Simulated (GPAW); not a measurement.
Records of electronic-structure calculations.

### Ballistic transport through a Sc chain with an S atom on top of one atom, cheap and dear

The cell holds 14 atoms: 13 Sc and 1 S. Cell: a = 9.000 Å, b = 9.000 Å, c = 36.400 Å, α = 90.0°, β = 90.0°, γ = 90.0°. Regions: left lead, 6 atoms (6 Sc); channel, 2 atoms (1 Sc and 1 S); right lead, 6 atoms (6 Sc). Vacuum lies along a and b. The structure is stacked along c, and the current runs across the ab planes.

| Quantity | Value |
| --- | --- |
| method | GPAW LCAO, PAW setups; Landauer transmission from Green's functions with principal layers (ASE), zero bias (and 1 further level or step) |
| program | GPAW 26.7.0 |
| settings of one run | DZP basis, PBE, grid spacing 0.2 Å, smearing width 0.1 eV, energies (-2, 2, 0.05) eV, broadening 0.0001 eV, 1×1×2 SCF mesh, 10 k-points along the leads, period 11.2 Å, temperature 300 K, bias (0.1, 0.2, 0.5, 1, 1.5, 2) V |
| cost | 6 runs, 22 min in all on 1 thread of Arm Neoverse V2, shared host (the runs of this entry) |
| notes | The geometry was built from estimated bond lengths and not relaxed, so the numbers describe this model structure. The run had no spin polarisation, so a magnetic state, which chains and small molecules with open shells often have, wasn’t tested. The currents use the zero-bias T(E) throughout, which holds only while the bias is small against the distance to the nearest feature. |
| conductance | 1.91 G₀ |
| transmission at the Fermi level, mean of the spins | 1.90 |

In the dzp basis the junction conducts 1.91 G₀ at 300 K, with T = 1.90 a spin at the Fermi level; the sz basis reaches that conductance within 10 %. At the Fermi level the three most open eigenchannels pass 1.00, 0.86 and 0.020.

[Hosts, paths, dates, database ids (printed as entryN), source tags and the programs' standing remarks are cut or masked in the printed files.]
